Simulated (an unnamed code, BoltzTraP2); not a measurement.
# Band extrema and thermoelectric coefficients of ZrC (invented, zincblende type), part 2 of 3

How do electrons and holes move in ZrC (invented, zincblende type)? Find the band edges, their curvature and the transport coefficients against doping.

unnamed code; DFT PBE, scalar-relativistic, plane waves, PAW.

So far, gap on the ground-state mesh (eV): step 2 (a first look on a coarse mesh) 0.587; step 3 (relaxing cell and atoms) 0.543.

### Step 4. Relaxation

Gaps and masses hang on the geometry, which is therefore relaxed at this level first.

input.yaml

```yaml
crystal:
  lattice:
    - [0.0, 2.544449407, 2.544449407]
    - [2.544449407, 0.0, 2.544449407]
    - [2.544449407, 2.544449407, 0.0]
  atoms:
    - { symbol: Zr, position: [0.0, 0.0, 0.0] }
    - { symbol: C, position: [0.75, 0.75, 0.75] }
kpoints:
  mp_grid: { grid: [12, 12, 12] }
hamiltonian:
  xc: pbe
scf:
  occupations: { method: gaussian, width: 0.02 }
output:
  forces: true
  stress: true
  eigenvalues: true
  write_density: true
  write_potential: true
  elf: true
  volumetric_format: npy
relax:
  adjacent_minimum: "off"
  f_tol: 0.005
  max_steps: 80
  cell: { stress_tol: 0.05 }
```

Run with:

```bash
$ dft run input.yaml --threads 2 --pin off --max-ram 5120MiB --backend cpu --events-out ev --progress --plain --runs-dir out
```

Numbers of over 12 decimals in the logs are rounded to 6 here.

The log of the run:

```text
[...]
Crystal: 2 atoms, lattice volume = 32.947 Å³
Basis set: ecut = 420 eV, 645 PW (Γ), exchange–correlation on 50×50×50 points (8 copies of the dense FFT grid, shifted against one another)
Bands: 12, of which v1, the nominal top of the filled ones, is band 8 counted from 1 (7 counted from 0)
Symmetry: 24 space group operations
[...]
k-points: 72 of 1728 (time reversal used)
[...]
SCF iter   1: F=—  HF=-4435.271162 eV  |F-HF|=—  |Δ(HF+E_count)|=         —  Δρ=1.02e-2  dr2=5.54e-2  ethr=1.77e-3  ⟨swp⟩=5.2  Hψ=4415  notcnv=0
[...]
SCF iter   6: F=-4435.260014 eV  HF=-4435.260014 eV  |F-HF|=7.27e-10  |Δ(HF+E_count)|=   2.14e-8  Δρ=2.71e-6  dr2=2.05e-9  ethr=5.02e-10  ⟨swp⟩=5.6  Hψ=4733  notcnv=0
SCF 1 converged in 6 iterations: F = -4435.260014 eV  dr2 = 2.05e-9
[...]
relax step   1: F+E_penalty+E_count = -4435.26001409 eV  Δ(F+E_penalty+E_count) = +0.000e0 eV  max|allowed force component| = 4.071e-16 eV/Å  Δτ_max = 0.0000 Å  P = +0.144 GPa  Ω = 32.947 Å³  (6 SCF iters, dr2 threshold 1.00e-7 eV, accepted)
Crystal: 2 atoms, lattice volume = 32.991 Å³
[...]
SCF iter   6: F=-4435.259981 eV  HF=-4435.259981 eV  |F-HF|=9.09e-13  |Δ(HF+E_count)|=    0.00e0  Δρ=2.09e-8  dr2=8.51e-14  ethr=1.00e-12  ⟨swp⟩=4.0  Hψ=3375  notcnv=0
SCF 2 converged in 6 iterations: F = -4435.259981 eV  dr2 = 8.51e-14
relax step   2: F+E_penalty+E_count = -4435.25998099 eV  Δ(F+E_penalty+E_count) = +3.310e-5 eV  max|allowed force component| = 1.342e-16 eV/Å  Δτ_max = 0.0000 Å  P = -0.054 GPa  Ω = 32.991 Å³  energy of the carried Pulay correction = -4.548e-5 eV  (6 SCF iters, accepted)
Crystal: 2 atoms, lattice volume = 32.979 Å³
[...]
SCF iter   7: F=-4435.259995 eV  HF=-4435.259995 eV  |F-HF|=1.82e-12  |Δ(HF+E_count)|=  3.64e-12  Δρ=2.36e-9  dr2=1.10e-15  ethr=1.00e-12  ⟨swp⟩=3.0  Hψ=2851  notcnv=0
SCF 3 converged in 7 iterations: F = -4435.259995 eV  dr2 = 1.10e-15
relax step   3: F+E_penalty+E_count = -4435.25999543 eV  Δ(F+E_penalty+E_count) = -1.443e-5 eV  max|allowed force component| = 1.295e-16 eV/Å  Δτ_max = 0.0000 Å  P = -0.000 GPa  Ω = 32.979 Å³  energy of the carried Pulay correction = -3.308e-5 eV  (7 SCF iters, accepted)
[...]
SCF iter   1: F=—  HF=-4435.260028 eV  |F-HF|=—  |Δ(HF+E_count)|=         —  Δρ=2.82e-6  dr2=3.73e-10  ethr=5.03e-8  ⟨swp⟩=3.7  Hψ=7103  notcnv=0
eigensolver tolerance schedule: the retry pair's looser diagonalisation over-reported the residual by 21565.46 of it (diagonalisation noise at 0.54 of the residual, at the tolerance the schedule requests for it); recorded, not acted on — ethr = c·dr2/N_el stays at c = 1.0e-1
[...]
SCF iter   2: F=—  HF=-4435.260025 eV  |F-HF|=—  |Δ(HF+E_count)|=   3.59e-6  Δρ=1.37e-6  dr2=1.11e-10  ethr=2.33e-12  ⟨swp⟩=2.9  Hψ=1725  notcnv=0
[...]
SCF iter   8: F=-4435.260025 eV  HF=-4435.260025 eV  |F-HF|=1.82e-12  |Δ(HF+E_count)|=  1.82e-12  Δρ=2.93e-10  dr2=1.70e-17  ethr=1.00e-12  ⟨swp⟩=1.9  Hψ=2378  notcnv=0
SCF 4 converged in 8 iterations: F = -4435.260025 eV  dr2 = 1.70e-17
relax step   4: F+E_penalty+E_count = -4435.26002467 eV  Δ(F+E_penalty+E_count) = -2.924e-5 eV  max|allowed force component| = 1.249e-16 eV/Å  Δτ_max = 0.0000 Å  P = +0.001 GPa  Ω = 32.979 Å³  stress off target by 1.24e-3 GPa  SCF on the basis re-selected at this cell (its energy is not comparable with the rows above)  (8 SCF iters)
basis re-selected at this cell: Δ(F+E_penalty+E_count) = -2.924e-5 eV, ΔP = +0.001 GPa vs the last step (what re-selecting the basis moved, of the pressure what is left beyond the Pulay correction that the steps carried, after the strain that the cell walked since its last selection, with what the two solves' SCF thresholds leave and, on support functions, any second-order correction that the steps lacked; it is no m [...]
SCF converged after 8 iterations
Free energy (F): -4435.260025 eV
[...]
Internal energy: -4435.260025 eV  (E = F + TS)
E sigma→0 (E₀):  -4435.260025 eV
Fermi energy:    10.950743 eV
[...]
--- Stress (GPa, compression-positive) ---
        0.001235      -0.000000      -0.000000
       -0.000000       0.001235       0.000000
       -0.000000      -0.000000       0.001235
  P = ⅓ Tr σ = 0.0012 GPa (0.012 kbar)
--- Band table (eV; the first three rows and the last of 72) ---
  k-point 0: bands = [... 4 lower, 0.8564, 8.4210, 8.4210, 8.4210, 13.7611, 13.7611, 14.0466, 19.0832]
  k-point 1: bands = [... 4 lower, 0.9503, 8.3026, 8.4777, 8.4777, 13.6815, 13.6815, 14.3573, 18.8992]
  k-point 2: bands = [... 4 lower, 1.2025, 8.0707, 8.6245, 8.6245, 13.5398, 13.5398, 15.0778, 18.5340]
  k-point 71: bands = [... 4 lower, 2.5439, 8.0876, 9.3522, 10.6463, 11.2148, 13.7242, 15.2665, 16.4724]
--- Relaxed structure (3 steps of the walk, 3 accepted, 1 SCFs on fresh bases) ---
[...]
cell:  # Å, volume = 32.9788 Å³
    - [0, 2.545275, 2.545275]
    - [2.545275, 0, 2.545275]
    - [2.545275, 2.545275, 0]
  atoms:
    - { symbol: Zr, position: [0, 0, 0] }
    - { symbol: C, position: [0.750000, 0.750000, 0.750000] }
```

It took 6 s on 2 threads of Arm Neoverse V2, shared host; peak memory 0.34 GiB.

Little changed from the start: no atom moved by 0.005 Å and no cell edge by 0.1 %.

This step gave:

| Quantity | Value |
| --- | --- |
| free energy | -4435.2600 eV |
| pressure | 0.001235 GPa |
| energy per atom | -2217.6300 eV |
| volume per atom | 16.49 Å³ |
| CBM k | 0, 0.4167, -0.4167 |
| gap on the ground-state mesh | 0.4901 eV |
| direct gap on the ground-state mesh | 0.5686 eV |

Electrostatic potential energy in the ac plane of a cell with a along [110], b along [-110] and c along [001] of the cube at fractional y = 0.500, with atoms of Zr and C within 0.2 Å of it. With pseudopotentials it is smooth inside the atoms' cores, unlike the true potential.

Ten even steps from '0' (-64 eV) to '9' (15 eV), each cell a mean:
```
99999999999999999999
78999999977899999997
15999999731599999973
04898899710489889971
47876578854787657885
88852137888885213788
99730015899973001589
99730026899973002689
99864357999986435799
99987788999998778899
99999999999999999999
99999999999999999999
99999999999999999999
99999999999999999999
```
Columns run along a (7.2 Å; values clipped at the 3rd and 97th percentile), rows up along c (5.1 Å), edges of the conventional cell, whose origin can differ from the input's. Atoms in or near the plane, at fractional coordinates: Zr at (0.75, 0.50), Zr at (0.25, 0.50), C at (0.50, 0.75), C at (0.00, 0.75).

ELF in the ac plane of a cell with a along [110], b along [-110] and c along [001] of the cube at fractional y = 0.500, with atoms of Zr and C within 0.2 Å of it. It is the smooth field of the valence electrons, not physical close to the nuclei.

Values, 8 rows by 16 columns, each cell a mean:
```
0.76 0.70 0.47 0.16 0.11 0.35 0.64 0.75 0.76 0.70 0.47 0.16 0.11 0.35 0.64 0.75
0.41 0.75 0.63 0.19 0.11 0.47 0.77 0.54 0.41 0.75 0.63 0.19 0.11 0.47 0.77 0.54
0.57 0.70 0.42 0.41 0.46 0.37 0.62 0.65 0.57 0.70 0.42 0.41 0.46 0.37 0.62 0.65
0.67 0.37 0.57 0.60 0.48 0.68 0.35 0.58 0.67 0.37 0.57 0.60 0.48 0.68 0.35 0.58
0.22 0.15 0.61 0.72 0.64 0.74 0.26 0.16 0.22 0.15 0.61 0.72 0.64 0.74 0.26 0.16
0.11 0.08 0.14 0.27 0.29 0.20 0.09 0.10 0.11 0.08 0.14 0.27 0.29 0.20 0.09 0.10
0.12 0.12 0.11 0.09 0.09 0.10 0.12 0.12 0.12 0.12 0.11 0.09 0.09 0.10 0.12 0.12
0.36 0.27 0.15 0.09 0.08 0.12 0.22 0.34 0.36 0.27 0.15 0.09 0.08 0.12 0.22 0.34
```
Columns run along a (7.2 Å), rows up along c (5.1 Å), edges of the conventional cell, whose origin can differ from the input's. Atoms in or near the plane, at fractional coordinates: Zr at (0.75, 0.50), Zr at (0.25, 0.50), C at (0.50, 0.75), C at (0.00, 0.75).

Valence density in the ac plane of a cell with a along [110], b along [-110] and c along [001] of the cube at fractional y = 0.500, with atoms of Zr and C within 0.2 Å of it. It is the smooth field of the valence electrons, not physical close to the nuclei.

Ten even steps from '_' (0.0 e/Å³) to '@' (4.0 e/Å³), each cell a mean:
```
________________________________________
::..____________..::::..____________..::
==--..__________::--==--..__________::--
==--..________..::====--..________..::==
--::....::--::..::----::....::--::..::--
......==%%%%**::..........==%%%%**::....
____..**@@%%@@--________..**@@%%@@--____
____..**@@@@%%--________..**@@@@%%--____
______::++**==..__________::++**==..____
________....________________....________
________________________________________
________________________________________
________________________________________
________________________________________
```
Columns run along a (7.2 Å), rows up along c (5.1 Å), edges of the conventional cell, whose origin can differ from the input's. Atoms in or near the plane, at fractional coordinates: Zr at (0.75, 0.50), Zr at (0.25, 0.50), C at (0.50, 0.75), C at (0.00, 0.75).

### Step 5. Tighter thresholds

The runs that follow take small differences, which need a base closer to rest than an ordinary relaxation gives.

input.yaml

```yaml
crystal:
  lattice:
    - [0.0, 2.5452753971, 2.5452753971]
    - [2.5452753971, 0.0, 2.5452753971]
    - [2.5452753971, 2.5452753971, 0.0]
  atoms:
    - { symbol: Zr, position: [0.0, 0.0, 0.0] }
    - { symbol: C, position: [0.75, 0.75, 0.75] }
kpoints:
  mp_grid: { grid: [12, 12, 12] }
hamiltonian:
  xc: pbe
scf:
  occupations: { method: fixed }
output:
  forces: true
  stress: true
  eigenvalues: true
relax:
  adjacent_minimum: "off"
  f_tol: 0.001
  max_steps: 60
  cell: { stress_tol: 0.01 }
```

The log of the run:

```text
[...]
Crystal: 2 atoms, lattice volume = 32.979 Å³
Basis set: ecut = 420 eV, 645 PW (Γ), exchange–correlation on 50×50×50 points (8 copies of the dense FFT grid, shifted against one another)
Bands: 12, of which v1, the nominal top of the filled ones, is band 8 counted from 1 (7 counted from 0)
Symmetry: 24 space group operations
[...]
k-points: 72 of 1728 (time reversal used)
[...]
k-point 71: bands = [... 4 lower, 2.5439, 8.0876, 9.3522, 10.6463, 11.2148, 13.7242, 15.2665, 16.4724]
--- Relaxed structure (1 steps of the walk, 1 accepted, 1 SCFs on fresh bases) ---
[...]
cell:  # Å, volume = 32.9788 Å³
    - [0.0, 2.5452753971, 2.5452753971]
    - [2.5452753971, 0.0, 2.5452753971]
    - [2.5452753971, 2.5452753971, 0.0]
  atoms:
    - { symbol: Zr, position: [0.0, 0.0, 0.0] }
    - { symbol: C, position: [0.75, 0.75, 0.75] }
[key lines of the parts left out:]
SCF converged after 6 iterations
Free energy (F): -4435.260025 eV
Fermi energy:    10.705995 eV
P = ⅓ Tr σ = 0.0012 GPa (0.012 kbar)
```

Elapsed: 3.1 s, on 2 threads; peak memory 0.33 GiB; 6 s of CPU time.

Little changed from the start: no atom moved by 0.005 Å and no cell edge by 0.1 %.

Numbers from this step:

| Item | Value |
| --- | --- |
| pressure | 0.001236 GPa |

### Step 6. Bands over the whole zone

Transport needs the bands over the whole zone. They are solved at fixed density on 22×22×22 points, with empty bands.

input.yaml, the sections that differ from step 5:

```yaml
kpoints:
  mp_grid: { grid: [12, 12, 12] }
  band_path:
    path:
      - [[0.0, 0.0, 0.0], [-0.5, -0.5, 0.0], [-0.375, -0.375, 0.25]]
      - [[-0.375, 0.0, 0.375], [0.0, 0.0, 0.0], [0.0, 0.0, 0.5], [-0.5, -0.25, 0.25], [-0.5, -0.5, 0.0]]
    npoints: 8
scf:
  occupations: { method: gaussian, width: 0.01 }
  n_extra_bands: 8
output:
  eigenvalues: true
  boltztrap: { nscf_kmesh: [22, 22, 22] }
checkpoint:
  read: start.run
  write: ck
  compress: false
  write_wavefunctions: false
  write_every: 100000
# crystal, hamiltonian: as in step 5
# relax: removed
```

The log of the run:

```text
Warning: checkpoint.read: basis.xc_grid differs: saved 2, current 1 (points along each axis for each point of the dense box; where the key is left out runs that use forces, runs that use the stress, dielectric runs by a finite field, finite-displacement phonons, runs of phonons.displacement_patterns under a GGA or a meta-GGA, phonons by method: dfpt, dielectric runs by the response, runs on support functions, runs on [...]
[...]
Crystal: 2 atoms, lattice volume = 32.979 Å³
Basis set: ecut = 420 eV, 645 PW (Γ)
Bands: 16, of which v1, the nominal top of the filled ones, is band 8 counted from 1 (7 counted from 0)
Symmetry: 24 space group operations
[...]
k-points: 72 of 1728 (time reversal used)
[...]
SCF iter   6: F=-4435.260030 eV  HF=-4435.260030 eV  |F-HF|=2.73e-12  |Δ(HF+E_count)|=  9.09e-13  Δρ=3.86e-8  dr2=3.52e-13  ethr=1.00e-12  ⟨swp⟩=1.0  Hψ=2592  notcnv=0
SCF 1 converged in 6 iterations: F = -4435.260030 eV  dr2 = 3.52e-13
[...]
NSCF: frozen V_eff on 50 k-points
[...]
SCF converged after 6 iterations
Free energy (F): -4435.260030 eV
[...]
Internal energy: -4435.260030 eV  (E = F + TS)
E sigma→0 (E₀):  -4435.260030 eV
Fermi energy:    10.950955 eV
[...]
--- Band table (eV; the first three rows and the last of 72) ---
  k-point 0: bands = [... 4 lower, 0.8564, 8.4210, 8.4210, 8.4210, 13.7611, 13.7611, 14.0466, 19.0833, ... 4 higher]
  k-point 1: bands = [... 4 lower, 0.9503, 8.3026, 8.4777, 8.4777, 13.6815, 13.6815, 14.3573, 18.8992, ... 4 higher]
  k-point 2: bands = [... 4 lower, 1.2025, 8.0707, 8.6245, 8.6245, 13.5398, 13.5398, 15.0778, 18.5340, ... 4 higher]
  k-point 71: bands = [... 4 lower, 2.5439, 8.0876, 9.3522, 10.6463, 11.2148, 13.7242, 15.2665, 16.4724, ... 4 higher]
```

It took 6.4 s on 2 threads; peak memory 0.33 GiB.

Electronic bands along the path, in eV, zero at the Fermi level of the run; v1 is the highest filled band, c1 the lowest empty one:

| point | v3 | v2 | v1 | c1 | c2 | c3 | c4 |
| --- | --- | --- | --- | --- | --- | --- | --- |
| Γ | -2.53 | -2.53 | -2.53 | 2.81 | 2.81 | 3.10 | 8.13 |
| halfway | -3.55 | -1.66 | -1.66 | 1.02 | 3.44 | 5.74 | 7.33 |
| X | -3.89 | -0.24 | -0.24 | 0.39 | 4.20 | 4.36 | 4.92 |
| halfway | -3.69 | -0.41 | -0.34 | 0.30 | 3.82 | 3.83 | 5.39 |
| U | -3.22 | -0.85 | -0.79 | 0.36 | 3.21 | 3.96 | 6.21 |
| jump to K | -3.22 | -0.85 | -0.79 | 0.36 | 3.21 | 3.96 | 6.21 |
| halfway | -3.04 | -2.09 | -1.96 | 2.00 | 3.18 | 4.57 | 7.06 |
| Γ | -2.53 | -2.53 | -2.53 | 2.81 | 2.81 | 3.10 | 8.13 |
| halfway | -3.01 | -2.15 | -2.15 | 2.57 | 2.57 | 4.64 | 7.48 |
| L | -2.56 | -1.93 | -1.93 | 3.43 | 3.49 | 3.49 | 6.32 |
| halfway | -2.55 | -2.14 | -1.22 | 1.64 | 3.15 | 3.83 | 6.57 |
| W | -2.86 | -1.60 | -0.30 | 0.26 | 2.77 | 4.32 | 5.52 |
| halfway | -3.51 | -0.77 | -0.27 | 0.32 | 3.19 | 4.28 | 5.21 |
| X | -3.89 | -0.24 | -0.24 | 0.39 | 4.20 | 4.36 | 4.92 |

The electronic bands as a text plot (rows in eV, shown from -3.9 to 4.9 only):

```
    4.7 |    +     +++          +++         +
    4.4 |            +     +++             + ++          ++++++++
    4.0 |  ++     +++ ++ ++        ++          +      +++       +
    3.6 |       ++      +     ++         ++     ++++++         +
    3.3 |++  +++         ++   +++    ++++       +++++++      ++
    2.9 |++++              +     ++++++++    +++    +  ++++++
    2.5 | +                        +++   ++++
    2.2 |  ++               +++++++                  +
    1.8 |                                             +
    1.4 |    +
    1.1 |     ++           +                           +
    0.7 |       ++                                      +
    0.3 |         +++++++++                              ++++++++
    0.0 |
   -0.4 |          ******                               *********
   -0.8 |         *      **                            *     *
   -1.1 |       **         *                          *     *
   -1.5 |     **           ***                       *    **
   -1.9 |    *                ***            ********  ***
   -2.2 |  **               *********    ****       ***
   -2.6 |**                 ****     ******     *********
   -3.0 |  **              *    *****      *****         ****
   -3.3 |    *           **                                  *
   -3.7 |     ***********                                     ***
         Γ           X  U|K            Γ         L        W     X
```

The path shows an indirect gap of 0.48 eV (valence top at X, conduction bottom between X and U). The least direct gap is 0.57 eV.

### Step 7. Search between mesh points

An extremum need not lie on a mesh point. Small steps around each candidate give slope and curvature, and a Newton step moves towards the true extremum.

input.yaml, the sections that differ from step 6:

```yaml
kpoints:
  mp_grid: { grid: [12, 12, 12] }
output:
  eigenvalues: true
  eigenstates:
    kpoints:
      - [0.0, 0.409090909, -0.409090909]
      - [0.0, 0.428773305, -0.389408514]
      - [0.019682396, 0.409090909, -0.389408514]
      - [0.019682396, 0.428773305, -0.409090909]
      - [0.013917555, 0.423008464, -0.381255798]
      - [-0.013917555, 0.423008464, -0.409090909]
      - [0.013917555, 0.43692602, -0.395173354]
      - [-0.013917555, 0.409090909, -0.395173354]
      [... 49 more points cut here ...]
# crystal, hamiltonian, scf, checkpoint: as in step 6
```

The log of the run:

```text
[...]
Crystal: 2 atoms, lattice volume = 32.979 Å³
Basis set: ecut = 420 eV, 645 PW (Γ)
Bands: 16, of which v1, the nominal top of the filled ones, is band 8 counted from 1 (7 counted from 0)
Symmetry: 24 space group operations
[...]
k-points: 72 of 1728 (time reversal used)
[...]
SCF iter   6: F=-4435.260030 eV  HF=-4435.260030 eV  |F-HF|=2.73e-12  |Δ(HF+E_count)|=  9.09e-13  Δρ=3.86e-8  dr2=3.52e-13  ethr=1.00e-12  ⟨swp⟩=1.0  Hψ=2592  notcnv=0
SCF 1 converged in 6 iterations: F = -4435.260030 eV  dr2 = 3.52e-13
[...]
SCF converged after 6 iterations
Free energy (F): -4435.260030 eV
[...]
Internal energy: -4435.260030 eV  (E = F + TS)
E sigma→0 (E₀):  -4435.260030 eV
Fermi energy:    10.950955 eV
[...]
--- Band table (eV; the first three rows and the last of 72) ---
  k-point 0: bands = [... 4 lower, 0.8564, 8.4210, 8.4210, 8.4210, 13.7611, 13.7611, 14.0466, 19.0833, ... 4 higher]
  k-point 1: bands = [... 4 lower, 0.9503, 8.3026, 8.4777, 8.4777, 13.6815, 13.6815, 14.3573, 18.8992, ... 4 higher]
  k-point 2: bands = [... 4 lower, 1.2025, 8.0707, 8.6245, 8.6245, 13.5398, 13.5398, 15.0778, 18.5340, ... 4 higher]
  k-point 71: bands = [... 4 lower, 2.5439, 8.0876, 9.3522, 10.6463, 11.2148, 13.7242, 15.2665, 16.4724, ... 4 higher]
```

The job ended after 2.5 s (2 threads; peak memory 0.32 GiB; 4.8 s of CPU time).

### Step 8. Search between mesh points

input.yaml, the sections that differ from step 7:

```yaml
output:
  eigenvalues: true
  eigenstates:
    kpoints:
      - [0.0, 0.407376762, -0.407376762]
      - [0.0, 0.413937561, -0.400815964]
      - [0.006560799, 0.407376762, -0.400815964]
      - [0.006560799, 0.413937561, -0.407376762]
      - [0.004639185, 0.412015947, -0.398098392]
      - [-0.004639185, 0.412015947, -0.407376762]
      - [0.004639185, 0.416655132, -0.402737577]
      - [-0.004639185, 0.407376762, -0.402737577]
      [... 49 more points cut here ...]
# crystal, kpoints, hamiltonian, scf, checkpoint: as in step 7
```

The log of the run:

```text
[...]
Crystal: 2 atoms, lattice volume = 32.979 Å³
Basis set: ecut = 420 eV, 645 PW (Γ)
Bands: 16, of which v1, the nominal top of the filled ones, is band 8 counted from 1 (7 counted from 0)
Symmetry: 24 space group operations
[...]
k-points: 72 of 1728 (time reversal used)
[...]
--- Band table (eV; the first three rows and the last of 72) ---
  k-point 0: bands = [... 4 lower, 0.8564, 8.4210, 8.4210, 8.4210, 13.7611, 13.7611, 14.0466, 19.0833, ... 4 higher]
  k-point 1: bands = [... 4 lower, 0.9503, 8.3026, 8.4777, 8.4777, 13.6815, 13.6815, 14.3573, 18.8992, ... 4 higher]
  k-point 2: bands = [... 4 lower, 1.2025, 8.0707, 8.6245, 8.6245, 13.5398, 13.5398, 15.0778, 18.5340, ... 4 higher]
  k-point 71: bands = [... 4 lower, 2.5439, 8.0876, 9.3522, 10.6463, 11.2148, 13.7242, 15.2665, 16.4724, ... 4 higher]
[key lines of the parts left out:]
SCF converged after 6 iterations
Free energy (F): -4435.260030 eV
Fermi energy:    10.950955 eV
```

Wall time 2.5 s (2 threads); peak memory 0.32 GiB.

[end of part 2 of 3]

[Launcher and loader lines and one remark on files are left out of these logs.]

[Logs are printed without paths, hosts, clocks, repeated set-up lines and the standing remarks that a program may print on its own settings, such as how far it seeks lower states.]

[Hosts, paths, dates, database ids (printed as entryN), source tags and the programs' standing remarks are cut or masked in the printed files.]
